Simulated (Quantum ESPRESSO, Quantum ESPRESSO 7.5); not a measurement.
**1T-SnI2, 1 layer: vacuum convergence**

Aim: how far one choice must go before the vacuum level and the energy of 1T-SnI2, 1 layer stand still, and what it costs.

Program: Quantum ESPRESSO 7.5. Level of theory: plane-wave DFT, PBE, SG15 norm-conserving pseudopotentials. Results are calculated unless marked as measured.

### Step 1. The structure

The cell holds 3 atoms: 2 I and 1 Sn. Cell: a = 4.590 Å, b = 4.590 Å, c = 25.789 Å, α = 90.0°, β = 90.0°, γ = 120.0°. It derives from SnI2. Vacuum lies along c.

This sheet is a model structure: its symmetry is held, and its stability is not tested here.

### Step 2. Ground state: 24 Å of vacuum

The first run is the reference of the series.

Input file c0.in:

```
&control
  prefix = 'c0'
  outdir = './out'
  pseudo_dir = './pseudo'
  calculation = 'scf'
  tprnfor = .true.
/
&system
  ibrav = 0
  nat = 3
  ntyp = 2
  ecutwfc = 60
  ecutrho = 240
  occupations = 'smearing'
  smearing = 'fd'
  degauss = 0.004
/
&electrons
  conv_thr = 1e-07
  mixing_beta = 0.4
  electron_maxstep = 120
  mixing_mode = 'local-TF'
/
ATOMIC_SPECIES
  I   126.9045  I_ONCV_PBE-1.2.upf
  Sn  118.7100  Sn_ONCV_PBE-1.2.upf
CELL_PARAMETERS angstrom
  4.59000000000000 0.00000000000000 0.00000000000000
  -2.29500000000000 3.97505660337057 0.00000000000000
  0.00000000000000 0.00000000000000 25.78885438199983
ATOMIC_POSITIONS crystal
  I   0.666666666667 0.333333333333 0.465317296466
  Sn  0.000000000000 0.000000000000 0.500000000000
  I   0.333333333333 0.666666666667 0.534682703534
K_POINTS automatic
  6 6 1 0 0 0
```

Run with:

```bash
$ OMP_NUM_THREADS=1 mpirun -n 4 pw.x -nk 2 -in c0.in > c0.out
```

The log of the run:

```text
Program PWSCF v.7.5 starts
[citation notice left out]

     Parallel version (MPI & OpenMP), running on       4 processor cores
     Number of MPI processes:                 4
     Threads/MPI process:                     1

     MPI processes distributed on     1 nodes
[...]
Current dimensions of program PWSCF are:
     Max number of different atomic species (ntypx) = 10
     Max number of k-points (npk) =  40000
     Max angular momentum in pseudopotentials (lmaxx) =  4
     Message from routine setup:
     using ibrav=0 with symmetry is DISCOURAGED, use correct ibrav instead

     K-points division:     npool     =       2
     R & G space division:  proc/nbgrp/npool/nimage =       2
     Subspace diagonalization in iterative solution of the eigenvalue problem:
     a serial algorithm will be used

     Parallelization info
     --------------------
     sticks:   dense  smooth     PW     G-vecs:    dense   smooth      PW
     Min         626     626    174                99654    99654   14922
     Max         635     635    175                99655    99655   14941
     Sum        1261    1261    349               199309   199309   29863

     Using Slab Decomposition

     bravais-lattice index     =            0
     lattice parameter (alat)  =       8.6738  a.u.
     unit-cell volume          =    3175.2992 (a.u.)^3
     number of atoms/cell      =            3
     number of atomic types    =            2
     number of electrons       =        48.00
     number of Kohn-Sham states=           29
     kinetic-energy cutoff     =      60.0000  Ry
     charge density cutoff     =     240.0000  Ry
     scf convergence threshold =      1.0E-07
     mixing beta               =       0.4000
     number of iterations used =            8  local-TF  mixing
     Exchange-correlation= PBE
                           (   1   4   3   4   0   0   0)

     celldm(1)=   8.673843  celldm(2)=   0.000000  celldm(3)=   0.000000
     celldm(4)=   0.000000  celldm(5)=   0.000000  celldm(6)=   0.000000

     crystal axes: (cart. coord. in units of alat)
               a(1) = (   1.000000   0.000000   0.000000 )
               a(2) = (  -0.500000   0.866025   0.000000 )
               a(3) = (   0.000000   0.000000   5.618487 )

     reciprocal axes: (cart. coord. in units 2 pi/alat)
               b(1) = (  1.000000  0.577350 -0.000000 )
               b(2) = (  0.000000  1.154701  0.000000 )
               b(3) = (  0.000000 -0.000000  0.177984 )

     PseudoPot. # 1 for I  read from file:
     ./pseudo/I_ONCV_PBE-1.2.upf
     Pseudo is Norm-conserving, Zval = 17.0
     Generated using ONCVPSP code by D. R. Hamann
     Using radial grid of  602 points,  6 beta functions with:
                l(1) =   0
                l(2) =   0
                l(3) =   1
                l(4) =   1
                l(5) =   2
                l(6) =   2

     PseudoPot. # 2 for Sn read from file:
     ./pseudo/Sn_ONCV_PBE-1.2.upf
     Pseudo is Norm-conserving, Zval = 14.0
     Generated using ONCVPSP code by D. R. Hamann
     Using radial grid of  602 points,  6 beta functions with:
                l(1) =   0
                l(2) =   0
                l(3) =   1
                l(4) =   1
                l(5) =   2
                l(6) =   2

     atomic species   valence    mass     pseudopotential
     I                17.00   126.90450     I ( 1.00)
     Sn               14.00   118.71000     Sn( 1.00)

     12 Sym. Ops., with inversion, found

   Cartesian axes

     site n.     atom                  positions (alat units)
         1        I      tau(   1) = (   0.5000000   0.2886751   2.6143791  )
         2        Sn     tau(   2) = (   0.0000000   0.0000000   2.8092434  )
         3        I      tau(   3) = (  -0.0000000   0.5773503   3.0041077  )

     number of k points=     7  Fermi-Dirac smearing, width (Ry)=  0.0040
                       cart. coord. in units 2pi/alat
        k(    1) = (   0.0000000   0.0000000   0.0000000), wk =   0.0555556
        k(    2) = (   0.0000000   0.1924501   0.0000000), wk =   0.3333333
        k(    3) = (   0.0000000   0.3849002   0.0000000), wk =   0.3333333
        k(    4) = (   0.0000000  -0.5773503   0.0000000), wk =   0.1666667
        k(    5) = (   0.1666667   0.2886751   0.0000000), wk =   0.3333333
        k(    6) = (   0.1666667   0.4811252   0.0000000), wk =   0.6666667
        k(    7) = (   0.3333333   0.5773503   0.0000000), wk =   0.1111111

     Dense  grid:   199309 G-vectors     FFT dimensions: (  45,  45, 243)

     Estimated max dynamical RAM per process >     144.71 MB

     Estimated total dynamical RAM >     530.16 MB

     Initial potential from superposition of free atoms

     starting charge      47.8644, renormalised to      48.0000

     negative rho (up, down):  4.754E-04 0.000E+00
     Starting wfcs are random

     total cpu time spent up to now is        1.6 secs

     per-process dynamical memory:    82.5 Mb

     Self-consistent Calculation

     iteration #  1     ecut=    60.00 Ry     beta= 0.40
     Davidson diagonalization with overlap
     ethr =  1.00E-02,  avg # of iterations = 11.7

     Threshold (ethr) on eigenvalues was too large:
     Diagonalizing with lowered threshold

     Davidson diagonalization with overlap
     ethr =  4.16E-05,  avg # of iterations = 10.0

     negative rho (up, down):  9.290E-04 0.000E+00

     total cpu time spent up to now is       17.0 secs

     total energy              =    -517.85321374 Ry
     estimated scf accuracy    <       0.01275861 Ry

     iteration #  2     ecut=    60.00 Ry     beta= 0.40
[...]
negative rho (up, down):  3.475E-03 0.000E+00

[...]
total energy              =    -517.85181467 Ry
     estimated scf accuracy    <       0.00690039 Ry

     iteration #  3     ecut=    60.00 Ry     beta= 0.40
[...]
negative rho (up, down):  3.441E-03 0.000E+00

[...]
total energy              =    -517.85259993 Ry
     estimated scf accuracy    <       0.00013054 Ry

     iteration #  4     ecut=    60.00 Ry     beta= 0.40
[...]
c_bands:  1 eigenvalues not converged
[...]
negative rho (up, down):  3.297E-03 0.000E+00

[...]
total energy              =    -517.85260968 Ry
     estimated scf accuracy    <       0.00006845 Ry

     iteration #  5     ecut=    60.00 Ry     beta= 0.40
[...]
negative rho (up, down):  3.106E-03 0.000E+00

[...]
total energy              =    -517.85260270 Ry
     estimated scf accuracy    <       0.00002955 Ry

     iteration #  6     ecut=    60.00 Ry     beta= 0.40
[...]
negative rho (up, down):  2.189E-03 0.000E+00

[...]
total energy              =    -517.85259787 Ry
     estimated scf accuracy    <       0.00001867 Ry

     iteration #  7     ecut=    60.00 Ry     beta= 0.40
[...]
negative rho (up, down):  1.377E-03 0.000E+00

[...]
total energy              =    -517.85257670 Ry
     estimated scf accuracy    <       0.00000579 Ry

     iteration #  8     ecut=    60.00 Ry     beta= 0.40
[...]
negative rho (up, down):  5.917E-04 0.000E+00

[...]
total energy              =    -517.85257373 Ry
     estimated scf accuracy    <       0.00000294 Ry

     iteration #  9     ecut=    60.00 Ry     beta= 0.40
[...]
negative rho (up, down):  9.594E-05 0.000E+00

[...]
total energy              =    -517.85256811 Ry
     estimated scf accuracy    <       0.00000061 Ry

     iteration # 10     ecut=    60.00 Ry     beta= 0.40
[...]
End of self-consistent calculation

          k = 0.0000 0.0000 0.0000 ( 25057 PWs)   bands (ev):

   -47.0779 -47.0779 -47.0766 -47.0766 -46.9872 -46.9872 -46.9721 -46.9721
   -46.9467 -46.9397 -23.1036 -23.1036 -23.0469 -23.0028 -23.0028 -16.8930
   -13.9565  -6.5161  -5.6381  -5.6381  -5.3127  -5.3127  -4.3529  -3.9533
     0.1393   1.0676   1.0676   2.4292   2.5241

          k = 0.0000 0.1925 0.0000 ( 24957 PWs)   bands (ev):

   -47.0791 -47.0789 -47.0755 -47.0753 -46.9875 -46.9866 -46.9731 -46.9720
   -46.9463 -46.9400 -23.1105 -23.0994 -23.0403 -23.0042 -23.0031 -16.7011
   -14.0240  -8.0236  -6.6120  -6.3025  -4.7696  -4.2525  -3.4980  -2.7965
    -0.0467   0.8129   1.2277   2.6953   2.9299

          k = 0.0000 0.3849 0.0000 ( 24876 PWs)   bands (ev):

   -47.0801 -47.0798 -47.0739 -47.0738 -46.9881 -46.9850 -46.9754 -46.9717
   -46.9451 -46.9410 -23.1254 -23.0911 -23.0270 -23.0067 -23.0034 -16.1686
   -14.3393  -9.5461  -7.3638  -6.6294  -4.6535  -3.4265  -3.2377  -1.6384
     0.2305   2.0629   2.3284   3.4210   3.6809

          k = 0.0000-0.5774 0.0000 ( 24884 PWs)   bands (ev):

   -47.0805 -47.0802 -47.0733 -47.0732 -46.9884 -46.9839 -46.9769 -46.9715
   -46.9442 -46.9418 -23.1331 -23.0871 -23.0207 -23.0075 -23.0035 -15.6793
   -14.7488 -10.0654  -7.6269  -6.6984  -4.6135  -3.5772  -3.1812  -0.9970
     0.6165   3.0723   3.2569   3.8219   4.6415

          k = 0.1667 0.2887 0.0000 ( 24897 PWs)   bands (ev):

   -47.0806 -47.0787 -47.0753 -47.0734 -46.9881 -46.9853 -46.9749 -46.9717
   -46.9454 -46.9407 -23.1179 -23.0969 -23.0303 -23.0059 -23.0035 -16.3332
   -14.2123  -9.3181  -7.4145  -6.0851  -4.5030  -4.0943  -3.1611  -1.8550
     0.3830   1.5374   1.6178   3.2042   3.5105

          k = 0.1667 0.4811 0.0000 ( 24929 PWs)   bands (ev):

   -47.0816 -47.0785 -47.0750 -47.0721 -46.9887 -46.9833 -46.9774 -46.9713
   -46.9442 -46.9418 -23.1246 -23.0951 -23.0211 -23.0071 -23.0042 -15.7166
   -14.6620 -10.3325  -7.4242  -6.5477  -4.3988  -3.8436  -3.0008  -1.4237
     1.1459   2.1011   3.3605   3.4648   4.1017

[...]
the Fermi energy is    -0.5410 ev

!    total energy              =    -517.85256404 Ry
     estimated scf accuracy    <       0.00000004 Ry
     smearing contrib. (-TS)   =      -0.00000299 Ry
     internal energy E=F+TS    =    -517.85256105 Ry

     The total energy is F=E-TS. E is the sum of the following terms:
     one-electron contribution =   -2968.36974575 Ry
     hartree contribution      =    1471.70686880 Ry
     xc contribution           =     -54.53939786 Ry
     ewald contribution        =    1033.34971376 Ry

     convergence has been achieved in  10 iterations

     Forces acting on atoms (cartesian axes, Ry/au):

     atom    1 type  1   force =    -0.00000000   -0.00000000   -0.16520661
     atom    2 type  2   force =     0.00000000   -0.00000000    0.00000000
     atom    3 type  1   force =     0.00000000    0.00000000    0.16520661

     Total force =     0.233637     Total SCF correction =     0.000778

[...]
=------------------------------------------------------------------------------=
   JOB DONE.
=------------------------------------------------------------------------------=
```

It took 56 s on 4 MPI ranks of Intel Xeon Platinum 8375C at 2.90GHz (Ice Lake), shared host; peak memory 0.65 GiB; 3.7 min of CPU time.

Numbers from this step:

```
free energy                          : -7045.7431 eV
Fermi energy                         : -0.541 eV
valence top, on the run's zero       : -0.9970 eV
conduction bottom, on the run's zero : -0.04668 eV
gap by band count                    : 0.9503 eV
```

The program's own clock; routines nest. Time by routine:

```csv
routine,wall time (s),calls
PWSCF,55.42,1
electrons,53.57,1
c_bands,36.8,11
cegterg,33.95,44
h_psi,29.8,359
vloc_psi,27.58,359
fftw,27.19,9648
mix_rho,10.7,11
ffts,5.07,1118
sum_band,4.77,11
init_run,1.53,1
calbec,1.21,375
wfcinit,1.14,1
h_psi:calbec,1.11,359
```

The run needed 10 iterations to bring the estimated error under 1e-07 Ry; the largest force on any atom, held or free, is 4.25 eV/Å, so this geometry is far from relaxed and its levels are not those of the real material.

### Step 3. Electrostatic potential

plot_num = 11 writes the bare and Hartree potential. It leaves out exchange and correlation, which fade slowly, so it flattens close to the surface.

Input file c0.pot.in:

```
&inputpp
  prefix = 'c0'
  outdir = './out'
  filplot = 'c0.pot.dat'
  plot_num = 11
/
```

Run with:

```bash
$ OMP_NUM_THREADS=1 mpirun -n 4 pp.x -in c0.pot.in > c0.pot.out
```

The log of the run:

```text
[banner, memory and clock lines left out]
Program POST-PROC v.7.5 starts

          URL

     ./out/c0.save/

     IMPORTANT: XC functional enforced from input :
     Exchange-correlation= PBE
                           (   1   4   3   4   0   0   0)
     Any further DFT definition will be discarded
     Please, verify this is what you really want

     Calling punch_plot, plot_num =  11
     Writing data to file  c0.pot.dat
     Message from routine chdens:
     namelist plot not found or invalid, exiting
```

Run time: 1.2 s. Hardware: 4 MPI ranks; peak memory 0.08 GiB.

Read from the output:

* potential in the middle of the vacuum, over the valence top: 4.130 eV

Electrostatic potential energy of an electron; zero at the highest filled level of the SCF mesh. The potential energy, planar mean by z:

z (Å), potential energy, planar mean (eV) and a bar from the least value:
```
        0        4.1 ##############################
        1        4.1 ##############################
        2        4.1 ##############################
        3        4.1 ##############################
        4        4.1 ##############################
        5        4.1 ##############################
        6        4.1 ##############################
        7        4.1 ##############################
        8        4.1 ##############################
        9        4.1 ##############################
       10        4.0 ##############################
       11        1.5 ##########################
       12      -13.7 
       13      -13.0 #
       14      -10.9 #####
       15        2.7 ############################
       16        4.0 ##############################
       17        4.1 ##############################
       18        4.1 ##############################
       19        4.1 ##############################
       20        4.1 ##############################
       21        4.1 ##############################
       22        4.1 ##############################
       23        4.1 ##############################
       24        4.1 ##############################
       25        4.1 ##############################
```

Inside the slab this potential holds the local part of the pseudopotentials, which can be repulsive at the nuclei; only its value in the vacuum has a meaning of its own.

### Step 4. Self-consistent run: 18 Å of vacuum

c2.in is the input of step 2 with these lines changed:

```diff
@@ -1,3 +1,3 @@
 &control
-  prefix = 'c0'
+  prefix = 'c2'
   outdir = './out'
@@ -29,7 +29,7 @@
   -2.29500000000000 3.97505660337057 0.00000000000000
-  0.00000000000000 0.00000000000000 25.78885438199983
+  0.00000000000000 0.00000000000000 19.78885438199983
 ATOMIC_POSITIONS crystal
-  I   0.666666666667 0.333333333333 0.465317296466
+  I   0.666666666667 0.333333333333 0.454801466839
   Sn  0.000000000000 0.000000000000 0.500000000000
-  I   0.333333333333 0.666666666667 0.534682703534
+  I   0.333333333333 0.666666666667 0.545198533161
 K_POINTS automatic
```

Run with:

```bash
$ OMP_NUM_THREADS=1 mpirun -n 4 pw.x -nk 2 -in c2.in > c2.out
```

The log of the run:

```text
[banner, memory and clock lines left out]
Program PWSCF v.7.5 starts
[...]
Message from routine setup:
[...]
number of electrons       =        48.00
     number of Kohn-Sham states=           29
     kinetic-energy cutoff     =      60.0000  Ry
     charge density cutoff     =     240.0000  Ry
[...]
number of k points=     7  Fermi-Dirac smearing, width (Ry)=  0.0040
[...]
Dense  grid:   152969 G-vectors     FFT dimensions: (  45,  45, 192)
[...]
negative rho (up, down):  4.456E-04 0.000E+00
     Starting wfcs are random
[...]
negative rho (up, down):  8.606E-04 0.000E+00
[...]
estimated scf accuracy    <       0.01266877 Ry
[...]
negative rho (up, down):  3.238E-03 0.000E+00
[...]
estimated scf accuracy    <       0.00691738 Ry
[...]
negative rho (up, down):  3.114E-03 0.000E+00
[...]
estimated scf accuracy    <       0.00012802 Ry
[...]
negative rho (up, down):  2.896E-03 0.000E+00
[...]
estimated scf accuracy    <       0.00005942 Ry
[...]
negative rho (up, down):  2.532E-03 0.000E+00
[...]
estimated scf accuracy    <       0.00002487 Ry
[...]
negative rho (up, down):  1.392E-03 0.000E+00
[...]
estimated scf accuracy    <       0.00001341 Ry
[...]
negative rho (up, down):  5.961E-04 0.000E+00
[...]
estimated scf accuracy    <       0.00000226 Ry
[...]
negative rho (up, down):  2.006E-04 0.000E+00
[...]
estimated scf accuracy    <       0.00000078 Ry
[...]
negative rho (up, down):  3.810E-05 0.000E+00
[...]
estimated scf accuracy    <       0.00000011 Ry
[...]
the Fermi energy is     0.4095 ev
!    total energy              =    -517.85254345 Ry
     estimated scf accuracy    <          7.6E-09 Ry
     smearing contrib. (-TS)   =      -0.00000299 Ry
     internal energy E=F+TS    =    -517.85254046 Ry
[...]
one-electron contribution =   -2143.18343672 Ry
     hartree contribution      =    1060.78888619 Ry
     xc contribution           =     -54.53936158 Ry
     ewald contribution        =     619.08137165 Ry
     convergence has been achieved in  10 iterations
[...]
Total force =     0.233885     Total SCF correction =     0.000354
[...]
```

Wall time 47 s (4 MPI ranks); peak memory 0.55 GiB.

Read from the output:

* free energy: -7045.7428 eV
* Fermi energy: 0.4095 eV
* valence top, on the run's zero: -0.04655 eV
* conduction bottom, on the run's zero: 0.9038 eV
* gap by band count: 0.9504 eV

The program's own clock; routines nest. Time by routine:

```csv
routine,wall time (s),calls
PWSCF,46.59,1
electrons,45.08,1
c_bands,30.93,11
cegterg,28.51,44
h_psi,25.09,306
fftw,23.72,9512
vloc_psi,23.35,306
mix_rho,8.35,11
sum_band,4.82,11
ffts,3.93,1118
init_run,1.29,1
calbec,0.96,322
v_of_rho,0.9,11
h_psi:calbec,0.88,306
```

### Step 5. Electrostatic potential

Input file c2.pot.in:

```
&inputpp
  prefix = 'c2'
  outdir = './out'
  filplot = 'c2.pot.dat'
  plot_num = 11
/
```

Run with:

```bash
$ OMP_NUM_THREADS=1 mpirun -n 4 pp.x -in c2.pot.in > c2.pot.out
```

It took 1.4 s on 4 MPI ranks; peak memory 0.13 GiB.

Counted from each run's own zero (the valence top), the vacuum level differs from the first run's by -0 meV.

(Continued in part 2 of 2.)

[Logs are printed without paths, hosts, clocks, repeated set-up lines and the standing remarks that a program may print on its own settings, such as how far it seeks lower states.]

[Hosts, paths, dates, database ids (printed as entryN), source tags and the programs' standing remarks are cut or masked in the printed files.]

[Maps of the electrostatic potential energy from the unnamed code leave out the sawtooth potential of an applied field or a dipole correction, so their vacuum need not be flat; planar profiles and work functions include it.]
